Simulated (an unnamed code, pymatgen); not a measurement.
**Diffraction from KAl₃ with strain component xy (engineering shear)**

```cif
data_sample
_cell_length_a 7.04757
_cell_length_b 7.04757
_cell_length_c 7.04757
_cell_angle_alpha 90.0000
_cell_angle_beta 90.0000
_cell_angle_gamma 90.0000
_space_group_name_H-M_alt 'P 1'
_space_group_IT_number 1
loop_
_space_group_symop_operation_xyz
  'x,y,z'
loop_
_atom_site_label
_atom_site_type_symbol
_atom_site_fract_x
_atom_site_fract_y
_atom_site_fract_z
_atom_site_occupancy
  K1 K 0.000000 0.000000 0.000000 1
  K2 K 0.000000 0.500000 0.500000 1
  K3 K 0.500000 0.000000 0.500000 1
  K4 K 0.500000 0.500000 0.000000 1
  Al1 Al 0.500000 0.000000 0.000000 1
  Al2 Al 0.250000 0.250000 0.750000 1
  Al3 Al 0.250000 0.750000 0.750000 1
  Al4 Al 0.500000 0.500000 0.500000 1
  Al5 Al 0.250000 0.750000 0.250000 1
  Al6 Al 0.250000 0.250000 0.250000 1
  Al7 Al 0.000000 0.000000 0.500000 1
  Al8 Al 0.750000 0.250000 0.250000 1
  Al9 Al 0.750000 0.750000 0.250000 1
  Al10 Al 0.000000 0.500000 0.000000 1
  Al11 Al 0.750000 0.750000 0.750000 1
  Al12 Al 0.750000 0.250000 0.750000 1
```

The structure is made up (other elements in a known structure type) and was relaxed with DFT (r2SCAN) in that symmetry; it need not be stable.

Simulated with pymatgen: kinematic powder X-ray diffraction, neutral independent atoms without anomalous dispersion, Lorentz-polarisation factor of an unpolarised beam without monochromator; no thermal factor.

Radiation: Cr Kα (mean) X-rays, λ = 2.291 Å; lines of intensity 0.5 or more. The frame has x along a, y in the ab plane and z along c*. The series: strain component xy (engineering shear), fractional coordinates held.

Lines within 0.002° are merged and each list is scaled to its strongest, cut at its first lines and, in the strained lists, at 1. Unstrained pattern:

```csv
2θ (°),d (Å),I,hkl
32.702,4.0689,3.6,111
37.940,3.5238,1.9,200
54.739,2.4917,100.0,220
65.242,2.1249,1.3,311
```

Strain +0.003: cell a = 7.0476 Å, b = 7.0476 Å, c = 7.0476 Å, α = 90.00°, β = 90.00°, γ = 89.83°; space group Immm.

| 2θ (°) | I | hkl |
| --- | --- | --- |
| 32.669 | 2.7 | 111 |
| 32.736 | 2.7 | 1 -1 1 |
| 37.940 | 2.8 | 002, 200 |
| 54.650 | 25.1 | 220 |
| 54.739 | 100.0 | 202 |
| 54.828 | 24.9 | 2 -2 0 |

Strain +0.015: cell a = 7.0478 Å, b = 7.0478 Å, c = 7.0476 Å, α = 90.00°, β = 90.00°, γ = 89.14°; space group Immm.

```
2θ (°)      I     hkl
32.536    2.8     111
32.872    2.7  1 -1 1
37.944    1.9     200
54.298   25.6     220
54.742  100.0     202
55.188   24.4  2 -2 0
```

At strain +0.015, 220 at 54.739° splits into 54.298° (220), 54.742° (202) and 55.188° (2 -2 0); 111 at 32.702° splits into 32.536° (111) and 32.872° (1 -1 1); 200 at 37.940° hardly moves. The symmetry falls from Fm-3m to Immm. A line shifts by Δ(2θ) = −2 tan θ Δd/d, more at high angle for equal Δd/d.

**Question.** Another member of the series gives these lines. What strain (same component and sign)?

2θ in degrees (relative intensity): 32.613 (2.8), 32.793 (2.7), 37.940 (2.8), 54.503 (25), 54.740 (100), 54.977 (25)

The line 2 -2 0 stands at 54.828° for +0.003 and 55.188° for +0.015. Here it is at 54.977°, which interpolates to +0.0080. Strain +0.008; cell a = 7.0476 Å, b = 7.0476 Å, c = 7.0476 Å, α = 90.00°, β = 90.00°, γ = 89.54°.

Measured cost of this study's runs, whether or not they are used above (KAl3), all on 4 threads of Arm Neoverse N1, shared host:

| program | run | level | atoms | k-mesh | cutoff | runs | wall time |
| --- | --- | --- | --- | --- | --- | --- | --- |
| pymatgen | X-ray powder pattern | – | – | – | – | 3 | 2 s each |
| unnamed code | cell relaxation | r2SCAN | 4 | 6×6×6 | 500 eV | 1 | 9.4 s |

[Logs are printed without paths, hosts, clocks, repeated set-up lines and the standing remarks that a program may print on its own settings, such as how far it seeks lower states.]

[A formula made up here can match a known compound.]
